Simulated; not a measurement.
# Decaying states in the gap of Li2PCN

Wanted: the relaxed cell of Li2PCN, its band edges and its decay constants. It is built by putting P for part of the N in the Li2CN2 structure of space group I4/mmm, with the volume rescaled by atomic radii. The parent structure comes from the Materials Project.

Program: an electronic-structure code. Level of theory: PBEsol DFT, plane waves, PAW files, in the first sound run; inputs show where later runs differ. Results are calculated unless marked as measured.

The structure was built from a prototype and need not be the compound's stable phase.

### Step 1. The structure

The structure is tetragonal, space group I4mm (No. 107). The conventional cell has a = 3.787 Å, b = 3.787 Å, c = 9.065 Å, α = 90.00°, β = 90.00°, γ = 90.00°. Nearest to Li lie 2 P at 2.13 Å and 2 N at 2.13 Å. Nearest to C lie 1 N at 1.28 Å and 1 P at 1.28 Å. N has 1 C at 1.28 Å and 4 Li at 2.13 Å nearest. P has 1 C at 1.28 Å and 4 Li at 2.13 Å nearest. It derives from Li2CN2. P for part of the N in the Li2CN2 structure of space group I4/mmm. Farther neighbours and most contacts between anions are not listed.

### Step 2. Relaxing the new crystal

The substituted atoms don't fit the parent's cell, so cell and atoms relax together. A small smearing keeps the run stable in case the gap closes on the way.

The input, input.yaml:

```yaml
crystal:
  lattice:
    - [-1.8934150704, 1.8934150704, 4.5327235558]
    - [1.8934150704, -1.8934150704, 4.5327235558]
    - [1.8934150704, 1.8934150704, -4.5327235558]
  atoms:
    - { symbol: Li, position: [0.25, 0.75, 0.5] }
    - { symbol: Li, position: [0.75, 0.25, 0.5] }
    - { symbol: C, position: [0.0, 0.0, 0.0] }
    - { symbol: "N", position: [0.14128395, 0.14128395, 0.0] }
    - { symbol: P, position: [0.85871605, 0.85871605, 0.0] }
kpoints:
  mp_grid: { grid: [8, 8, 8] }
scf:
  occupations: { method: gaussian, width: 0.03 }
hamiltonian:
  xc: pbesol
output:
  forces: true
  stress: true
relax:
  f_tol: 0.02
  max_steps: 60
  cell: {}
```

The run is started by

```console
dft run input.yaml --threads 2 --pin off --max-ram 4096MiB --backend cpu --events-out ev --progress --plain --runs-dir out
```

Numbers of over 12 decimals in the logs are rounded to 6 here.

The program printed:

```text
Engine: dft, aarch64-unknown-linux-gnu
Pseudopotentials: kind: paw
Pseudopotential: Li, paw, valence charge 3, recommended cutoff 420 eV (normal), Li.paw
Pseudopotential: C, paw, valence charge 4, recommended cutoff 420 eV (normal), C.paw
Pseudopotential: N, paw, valence charge 5, recommended cutoff 420 eV (normal), N.paw
Pseudopotential: P, paw, valence charge 5, recommended cutoff 420 eV (normal), P.paw
Functional definition: PBEsol
  exchange = pbesol_x
  correlation = pbesol_c
Crystal: 5 atoms, lattice volume = 65.000 Å³
Basis set: ecut = 420 eV, 1267 PW (Γ), exchange–correlation on 72×72×72 points (8 copies of the dense FFT grid, shifted against one another)
Bands: 15, of which v1, the nominal top of the filled ones, is band 10 counted from 1 (9 counted from 0)
Symmetry: 8 space group operations
Space group: I4mm (ITA 107), of the structure as read, at distance tolerance 4.0e-5 Å
k-points: 59 of 512 (time reversal used)
Non-local potential: Li, projectors of the file, l = 0: 3, l = 1: 2, l = 2: 1
Non-local potential: C, projectors of the file, l = 0: 2, l = 1: 2, l = 2: 1
Non-local potential: N, projectors of the file, l = 0: 2, l = 1: 2, l = 2: 1
Non-local potential: P, projectors of the file, l = 0: 2, l = 1: 2, l = 2: 2
PAW form: soft (Blöchl's): semilocal exchange-correlation on the pseudo side does not see the compensation charge
PAW frozen core: C, regenerated for the run's functional, and the local potential with it (the file was generated under x = pbe(κ = 0.804, μ = 0.219515), c = pbe(β = 0.066725))
PAW frozen core: N, regenerated for the run's functional, and the local potential with it (the file was generated under x = pbe(κ = 0.804, μ = 0.219515), c = pbe(β = 0.066725))
PAW frozen core: P, regenerated for the run's functional, and the local potential with it (the file was generated under x = pbe(κ = 0.804, μ = 0.219515), c = pbe(β = 0.066725))
PAW one-centre angular grid: Li, 110 points (default); XC on 64 Gauss nodes
PAW one-centre angular grid: C, 110 points (default); XC on 64 Gauss nodes
PAW one-centre angular grid: N, 110 points (default); XC on 64 Gauss nodes
PAW one-centre angular grid: P, 110 points (default); XC on 64 Gauss nodes
Initial density: superposition of atomic densities (neutral atoms: chi_scale 0, normalization atom), corrected by the library's trained network
Initial wavefunctions: pseudopotential atomic-orbital guess
Functional: x = pbesol(κ = 0.804, μ = 0.123457), c = pbesol(β = 0.046)
SCF iter   1: F=—  HF=-1766.534562 eV  |F-HF|=—  |Δ(HF+E_count)|=         —  Δρ=8.31e-3  dr2=8.72e-2  ethr=1.77e-3  ⟨swp⟩=7.2  Hψ=6158  notcnv=0
preconditioner: auto → none  [insulator: Δε(μ)=1.740 eV  Ē_g=11.768 eV  σ=0.030 eV  W_gap=1.00  n_scr=10 (ndim 8)  ℏωp=18.4 eV  f_vac=0.089  D(μ)=0.00/eV (n_scr^D=0)  ε∞_Penn≈3.5]
SCF iter   2: F=—  HF=-1766.528484 eV  |F-HF|=—  |Δ(HF+E_count)|=   6.08e-3  Δρ=7.75e-3  dr2=5.14e-2  ethr=4.36e-4  ⟨swp⟩=3.7  Hψ=2097  notcnv=0  defer=59
SCF iter   3: F=—  HF=-1766.519173 eV  |F-HF|=—  |Δ(HF+E_count)|=   9.31e-3  Δρ=2.25e-3  dr2=3.59e-3  ethr=2.57e-4  ⟨swp⟩=2.7  Hψ=1453  notcnv=0  defer=59
SCF iter   4: F=—  HF=-1766.519849 eV  |F-HF|=—  |Δ(HF+E_count)|=   6.76e-4  Δρ=1.16e-3  dr2=6.60e-4  ethr=1.80e-5  ⟨swp⟩=2.7  Hψ=1509  notcnv=0  defer=59
SCF iter   5: F=—  HF=-1766.520057 eV  |F-HF|=—  |Δ(HF+E_count)|=   2.07e-4  Δρ=3.46e-4  dr2=4.68e-5  ethr=3.30e-6  ⟨swp⟩=2.0  Hψ=1217  notcnv=0  defer=59
SCF iter   6: F=—  HF=-1766.520108 eV  |F-HF|=—  |Δ(HF+E_count)|=   5.09e-5  Δρ=8.15e-5  dr2=1.74e-6  ethr=2.34e-7  ⟨swp⟩=2.4  Hψ=1409  notcnv=0  defer=59
SCF iter   7: F=-1766.520113 eV  HF=-1766.520113 eV  |F-HF|=1.93e-7  |Δ(HF+E_count)|=   5.38e-6  Δρ=1.69e-5  dr2=9.04e-8  ethr=5.00e-10  ⟨swp⟩=3.9  Hψ=3931  notcnv=0
SCF 1 converged in 7 iterations: F = -1766.520113 eV  dr2 = 9.04e-8
  greatest PAW one-centre occupation: 1.000 electrons in one spin orbital (limit 2), on the Li atom at site 1 (counted from 0), in its partial waves of l = 0
relax step   1: F+E_penalty+E_count = -1766.52011310 eV  Δ(F+E_penalty+E_count) = +0.000e0 eV  max|allowed force component| = 3.891e1 eV/Å  Δτ_max = 0.0000 Å  P = +47.001 GPa  Ω = 65.000 Å³  (7 SCF iters, dr2 threshold 1.00e-7 eV, accepted)
Crystal: 5 atoms, lattice volume = 71.073 Å³
Basis set: ecut = 420 eV, 1387 PW (Γ), exchange–correlation on 72×72×72 points (8 copies of the dense FFT grid, shifted against one another)
Initial density: handed on by an earlier stage of this run
Initial wavefunctions: those handed on with the density
SCF iter   1: F=—  HF=-1771.432737 eV  |F-HF|=—  |Δ(HF+E_count)|=         —  Δρ=3.86e-2  dr2=1.01e0  ethr=3.10e-3  ⟨swp⟩=6.2  Hψ=5416  notcnv=0
preconditioner: auto → none  [insulator: Δε(μ)=1.748 eV  Ē_g=11.388 eV  σ=0.030 eV  W_gap=1.00  n_scr=10 (ndim 8)  ℏωp=17.6 eV  f_vac=0.132  D(μ)=0.00/eV (n_scr^D=0)  ε∞_Penn≈3.4]
SCF iter   2: F=—  HF=-1771.184829 eV  |F-HF|=—  |Δ(HF+E_count)|=   2.48e-1  Δρ=1.80e-2  dr2=3.10e-1  ethr=3.10e-3  ⟨swp⟩=3.0  Hψ=2168  notcnv=0  defer=59
SCF iter   3: F=—  HF=-1771.121118 eV  |F-HF|=—  |Δ(HF+E_count)|=   6.37e-2  Δρ=9.62e-3  dr2=5.67e-2  ethr=1.55e-3  ⟨swp⟩=2.3  Hψ=1555  notcnv=0  defer=59
SCF iter   4: F=—  HF=-1771.111513 eV  |F-HF|=—  |Δ(HF+E_count)|=   9.61e-3  Δρ=3.90e-3  dr2=8.59e-3  ethr=2.83e-4  ⟨swp⟩=2.0  Hψ=1592  notcnv=0  defer=59
SCF iter   5: F=—  HF=-1771.110503 eV  |F-HF|=—  |Δ(HF+E_count)|=   1.01e-3  Δρ=1.66e-3  dr2=2.06e-3  ethr=4.30e-5  ⟨swp⟩=2.1  Hψ=1470  notcnv=0  defer=59
SCF iter   6: F=—  HF=-1771.110181 eV  |F-HF|=—  |Δ(HF+E_count)|=   3.21e-4  Δρ=4.17e-4  dr2=6.56e-5  ethr=1.03e-5  ⟨swp⟩=2.8  Hψ=1288  notcnv=0  defer=59
SCF iter   7: F=—  HF=-1771.110211 eV  |F-HF|=—  |Δ(HF+E_count)|=   3.00e-5  Δρ=6.10e-5  dr2=2.59e-6  ethr=3.28e-7  ⟨swp⟩=2.0  Hψ=1265  notcnv=0  defer=59
SCF iter   8: F=-1771.110212 eV  HF=-1771.110211 eV  |F-HF|=1.63e-7  |Δ(HF+E_count)|=   3.57e-7  Δρ=1.86e-5  dr2=1.34e-7  ethr=2.50e-9  ⟨swp⟩=5.0  Hψ=3206  notcnv=0
SCF 2 converged in 8 iterations: F = -1771.110212 eV  dr2 = 1.34e-7
relax step   2: F+E_penalty+E_count = -1771.11021157 eV  Δ(F+E_penalty+E_count) = -4.590e0 eV  max|allowed force component| = 1.324e1 eV/Å  Δτ_max = 0.1369 Å  P = +17.744 GPa  Ω = 71.073 Å³  energy of the carried Pulay correction = -8.915e-3 eV  (8 SCF iters, dr2 threshold 5.00e-7 eV, accepted)
Crystal: 5 atoms, lattice volume = 76.741 Å³
Basis set: ecut = 420 eV, 1493 PW (Γ), exchange–correlation on 72×72×72 points (8 copies of the dense FFT grid, shifted against one another)
[...]
[... from here on, the SCF cycles and remarks between the steps are left out ...]
relax step   4: F+E_penalty+E_count = -1772.33378636 eV  Δ(F+E_penalty+E_count) = -1.985e-1 eV  max|allowed force component| = 1.385e0 eV/Å  Δτ_max = 0.0436 Å  P = -1.581 GPa  Ω = 83.032 Å³  energy of the carried Pulay correction = -2.435e-2 eV  (8 SCF iters, dr2 threshold 5.00e-7 eV, accepted)
relax step   5: F+E_penalty+E_count = -1772.37361492 eV  Δ(F+E_penalty+E_count) = -3.983e-2 eV  max|allowed force component| = 5.076e-1 eV/Å  Δτ_max = 0.0299 Å  P = +0.305 GPa  Ω = 82.079 Å³  energy of the carried Pulay correction = -2.321e-2 eV  (7 SCF iters, dr2 threshold 5.00e-7 eV, accepted)
relax step   6: F+E_penalty+E_count = -1772.38957077 eV  Δ(F+E_penalty+E_count) = -1.596e-2 eV  max|allowed force component| = 2.554e-1 eV/Å  Δτ_max = 0.0408 Å  P = +0.677 GPa  Ω = 82.331 Å³  energy of the carried Pulay correction = -2.351e-2 eV  (7 SCF iters, dr2 threshold 5.00e-7 eV, accepted)
relax step   7: F+E_penalty+E_count = -1772.39293162 eV  Δ(F+E_penalty+E_count) = -3.361e-3 eV  max|allowed force component| = 9.500e-2 eV/Å  Δτ_max = 0.0209 Å  P = +0.186 GPa  Ω = 83.712 Å³  energy of the carried Pulay correction = -2.515e-2 eV  (6 SCF iters, dr2 threshold 5.00e-7 eV, accepted)
relax step   8: F+E_penalty+E_count = -1772.39285106 eV  Δ(F+E_penalty+E_count) = +8.056e-5 eV  max|allowed force component| = 2.251e-2 eV/Å  Δτ_max = 0.0044 Å  P = +0.003 GPa  Ω = 84.016 Å³  energy of the carried Pulay correction = -2.551e-2 eV  (5 SCF iters, dr2 threshold 5.00e-7 eV, accepted)
relax step   9: F+E_penalty+E_count = -1772.39283482 eV  Δ(F+E_penalty+E_count) = +1.624e-5 eV  max|allowed force component| = 2.419e-3 eV/Å  Δτ_max = 0.0009 Å  P = -0.000 GPa  Ω = 84.038 Å³  energy of the carried Pulay correction = -2.553e-2 eV  (5 SCF iters, dr2 threshold 3.17e-8 eV, accepted)
relax step  10: F+E_penalty+E_count = -1772.47871059 eV  Δ(F+E_penalty+E_count) = -8.588e-2 eV  max|allowed force component| = 3.515e-2 eV/Å  Δτ_max = 0.0000 Å  P = +1.139 GPa  Ω = 84.038 Å³  stress off target by 1.25e0 GPa  SCF on the basis re-selected at this cell (its energy is not comparable with the rows above)  (9 SCF iters)
relax step  11: F+E_penalty+E_count = -1772.49117997 eV  Δ(F+E_penalty+E_count) = -1.247e-2 eV  max|allowed force component| = 1.884e-1 eV/Å  Δτ_max = 0.0272 Å  P = +0.581 GPa  Ω = 87.610 Å³  energy of the carried Pulay correction = -5.085e-3 eV  (7 SCF iters, dr2 threshold 5.00e-7 eV, accepted)
relax step  12: F+E_penalty+E_count = -1772.49132916 eV  Δ(F+E_penalty+E_count) = -1.492e-4 eV  max|allowed force component| = 8.391e-2 eV/Å  Δτ_max = 0.0175 Å  P = -0.026 GPa  Ω = 89.313 Å³  energy of the carried Pulay correction = -8.149e-3 eV  (6 SCF iters, dr2 threshold 5.00e-7 eV, accepted)
relax step  13: F+E_penalty+E_count = -1772.49134593 eV  Δ(F+E_penalty+E_count) = -1.678e-5 eV  max|allowed force component| = 1.014e-2 eV/Å  Δτ_max = 0.0015 Å  P = -0.010 GPa  Ω = 89.327 Å³  energy of the carried Pulay correction = -8.187e-3 eV  (5 SCF iters, dr2 threshold 4.40e-7 eV, accepted)
relax step  14: F+E_penalty+E_count = -1772.50112910 eV  Δ(F+E_penalty+E_count) = -9.783e-3 eV  max|allowed force component| = 1.204e-2 eV/Å  Δτ_max = 0.0000 Å  P = +0.019 GPa  Ω = 89.327 Å³  stress off target by 1.06e-1 GPa  SCF on the basis re-selected at this cell (its energy is not comparable with the rows above)  (8 SCF iters)
relax step  15: F+E_penalty+E_count = -1772.50089557 eV  Δ(F+E_penalty+E_count) = +2.335e-4 eV  max|allowed force component| = 1.219e-2 eV/Å  Δτ_max = 0.0070 Å  P = -0.014 GPa  Ω = 89.737 Å³  energy of the carried Pulay correction = -5.326e-4 eV  (6 SCF iters, dr2 threshold 2.83e-8 eV, accepted)
iter 1 solved again at ethr=2.08e-7 eV; its pass at ethr=3.10e-3 eV (dr2=4.16e-5 eV) is discarded
SCF iter   1: F=—  HF=-1772.501419 eV  |F-HF|=—  |Δ(HF+E_count)|=         —  Δρ=3.14e-5  dr2=9.78e-8  ethr=2.08e-7  ⟨swp⟩=3.8  Hψ=8582  notcnv=0
preconditioner: auto → none  [insulator: Δε(μ)=2.133 eV  Ē_g=9.290 eV  σ=0.030 eV  W_gap=1.00  n_scr=14 (ndim 8)  ℏωp=14.7 eV  f_vac=0.144  D(μ)=0.00/eV (n_scr^D=0)  ε∞_Penn≈3.5]
SCF iter   2: F=—  HF=-1772.501431 eV  |F-HF|=—  |Δ(HF+E_count)|=   1.25e-5  Δρ=1.55e-5  dr2=2.34e-8  ethr=4.89e-10  ⟨swp⟩=2.6  Hψ=1585  notcnv=0
SCF iter   3: F=—  HF=-1772.501433 eV  |F-HF|=—  |Δ(HF+E_count)|=   2.34e-6  Δρ=5.27e-6  dr2=1.93e-8  ethr=1.17e-10  ⟨swp⟩=2.0  Hψ=1357  notcnv=0
SCF iter   4: F=—  HF=-1772.501434 eV  |F-HF|=—  |Δ(HF+E_count)|=   1.90e-7  Δρ=1.36e-6  dr2=9.44e-10  ethr=9.63e-11  ⟨swp⟩=2.4  Hψ=1353  notcnv=0
SCF iter   5: F=-1772.501434 eV  HF=-1772.501434 eV  |F-HF|=5.51e-10  |Δ(HF+E_count)|=   1.07e-8  Δρ=3.39e-7  dr2=2.72e-11  ethr=1.00e-12  ⟨swp⟩=4.1  Hψ=3757  notcnv=0
SCF 16 converged in 5 iterations: F = -1772.501434 eV  dr2 = 2.72e-11
relax step  16: F+E_penalty+E_count = -1772.50143362 eV  Δ(F+E_penalty+E_count) = -5.380e-4 eV  max|allowed force component| = 1.210e-2 eV/Å  Δτ_max = 0.0000 Å  P = -0.012 GPa  Ω = 89.737 Å³  stress off target by 4.88e-2 GPa  SCF on the basis re-selected at this cell (its energy is not comparable with the rows above)  (5 SCF iters)
basis re-selected at this cell: Δ(F+E_penalty+E_count) = -5.380e-4 eV, ΔP = +0.002 GPa vs the last step (what re-selecting the basis moved, of the pressure what is left beyond the Pulay correction that the steps carried, after the strain that the cell walked since its last selection, with what the two solves' SCF thresholds leave and, on support functions, any second-order correction that the steps lacked; it is no m [...]
SCF converged after 5 iterations
Free energy (F): -1772.501434 eV
Harris-Foulkes:  -1772.501434 eV  (|F-HF|=5.51e-10)
Internal energy: -1772.501434 eV  (E = F + TS)
E sigma→0 (E₀):  -1772.501434 eV
Fermi energy:    2.751894 eV
--- Per-component energies (eV) ---
  E_band       = -248.489620
  E_kinetic    = 330.253623
  E_local      = -990.961617  (includes V_loc(G=0)·N_el)
  E_nonlocal   = 43.347905
  E_hartree    = 323.010197
  E_xc         = -187.053679
  E_vxc        = -220.111317  (∫ρ·V_xc dr)
  E_paw        = -811.282349  (= ΣΔE_a)
  E_vpaw       = -57.038774  (= ΣTr[D̂ρ^β])
  E_aug_tail   = 0.000119  (compensation charges beyond the density's cutoff)
  E_ewald      = -479.910928
  E_core_change = 0.095295  (= ΣΔE_core)
  E_smearing   = -0.000000  (= −TS)
  E_closure    = 0.000000  (closes the sum)
  Σ components = -1772.501434   (vs F -1772.501434, Δ=0.00e0)
--- Forces (eV/Å), atoms counted from 1 ---
  atom   1  Li     0.00000000     0.00000000    -0.00048622
  atom   2  Li    -0.00000000    -0.00000000    -0.00048622
  atom   3  C      0.00000000    -0.00000000     0.01209813
  atom   4  N      0.00000000     0.00000000    -0.00595258
  atom   5  P      0.00000000    -0.00000000    -0.00517744
  max |Σ_I F_I| component: 4.33e-6 eV/Å
--- Stress (GPa, compression-positive) ---
        0.006371       0.000000       0.000000
        0.000000       0.006371       0.000000
       -0.000000      -0.000000      -0.048776
  P = ⅓ Tr σ = -0.0120 GPa (-0.120 kbar)
--- Relaxed structure (13 steps of the walk, 13 accepted, 3 SCFs on fresh bases) ---
  F+E_penalty+E_count = -1772.50143362 eV   max|allowed force component| = 1.210e-2 eV/Å   (the final SCF, on the basis selected at the relaxed cell)
  cell:  # Å, volume = 89.7369 Å³
    - [-2.163501, 2.163501, 4.792887]
    - [2.163501, -2.163501, 4.792887]
    - [2.163501, 2.163501, -4.792887]
  atoms:
    - { symbol: Li, position: [0.236249, 0.736249, 0.500000] }
    - { symbol: Li, position: [0.736249, 0.236249, 0.5] }
    - { symbol: C, position: [0.025282, 0.025282, 1.297890543000093e-17] }
    - { symbol: N, position: [0.151722, 0.151722, 1.217516001875459e-17] }
    - { symbol: P, position: [0.850498, 0.850498, 3.72125165961373e-17] }
```

Run time: 50 s. Hardware: 2 threads of Arm Neoverse V2, shared host; peak memory 0.43 GiB.

The steps of the relaxation:

```tsv
step	energy less that of the first step (eV)	largest force component (eV/Å)	pressure (GPa)	volume (Å³)
1	0.0000	38.9104	47.00	65.00
2	-4.5901	13.2447	17.74	71.07
3	-5.6152	4.4487	7.26	76.74
4	-5.8137	1.3846	-1.58	83.03
5	-5.8535	0.5076	0.31	82.08
6	-5.8695	0.2554	0.68	82.33
7	-5.8728	0.0950	0.19	83.71
8	-5.8727	0.0225	0.00	84.02
9	-5.8727	0.0024	0.00	84.04
10*	-5.9586	0.0352	1.14	84.04
11	-5.9711	0.1884	0.58	87.61
12	-5.9712	0.0839	-0.03	89.31
13	-5.9712	0.0101	-0.01	89.33
14*	-5.9810	0.0120	0.02	89.33
15	-5.9808	0.0122	-0.01	89.74
16*	-5.9813	0.0121	-0.01	89.74
```

Relaxation steps marked * repeat the geometry before them on a plane-wave basis chosen anew for their cell, so energy and pressure can jump there.

Forces are held to the 8 operations that the run works with; a distortion that breaks them can't arise in this run.

```tsv
cell as run	before	after	change
a (Å)	5.265	5.686	+8.0 %
b (Å)	5.265	5.686	+8.0 %
c (Å)	5.265	5.686	+8.0 %
α (°)	137.84	135.27	-1.9 %
β (°)	137.84	135.27	-1.9 %
γ (°)	61.14	65.11	+6.5 %
volume (Å³/atom)	13.00	17.95	+38.1 %
```

The atoms that moved most (Å, as changes of fractional coordinates times the final cell):

```tsv
atom	dx	dy	dz	length
C3	0.000	0.000	0.242	0.242
Li2	0.000	0.000	-0.132	0.132
Li1	0.000	0.000	-0.132	0.132
N4	0.000	0.000	0.100	0.100
P5	0.000	0.000	-0.079	0.079
```

The relaxed structure:

```
Li C N P
1.0
    -2.16350    2.16350    4.79289
     2.16350   -2.16350    4.79289
     2.16350    2.16350   -4.79289
Li C N P
2 1 1 1
Direct
  0.23625 0.73625 0.50000
  0.73625 0.23625 0.50000
  0.02528 0.02528 0.00000
  0.15172 0.15172 0.00000
  0.85050 0.85050 0.00000
```

This step gave:

* free energy: -1772.5014 eV
* Fermi energy: 2.752 eV
* pressure: -0.01201 GPa

The largest force component on a free atom ends at 0.012 eV/Å.

(Part 1 of 3 ends here.)

[Logs are printed without paths, hosts, clocks, repeated set-up lines and the standing remarks that a program may print on its own settings, such as how far it seeks lower states.]

[Hosts, paths, dates, database ids (printed as entryN), source tags and the programs' standing remarks are cut or masked in the printed files.]
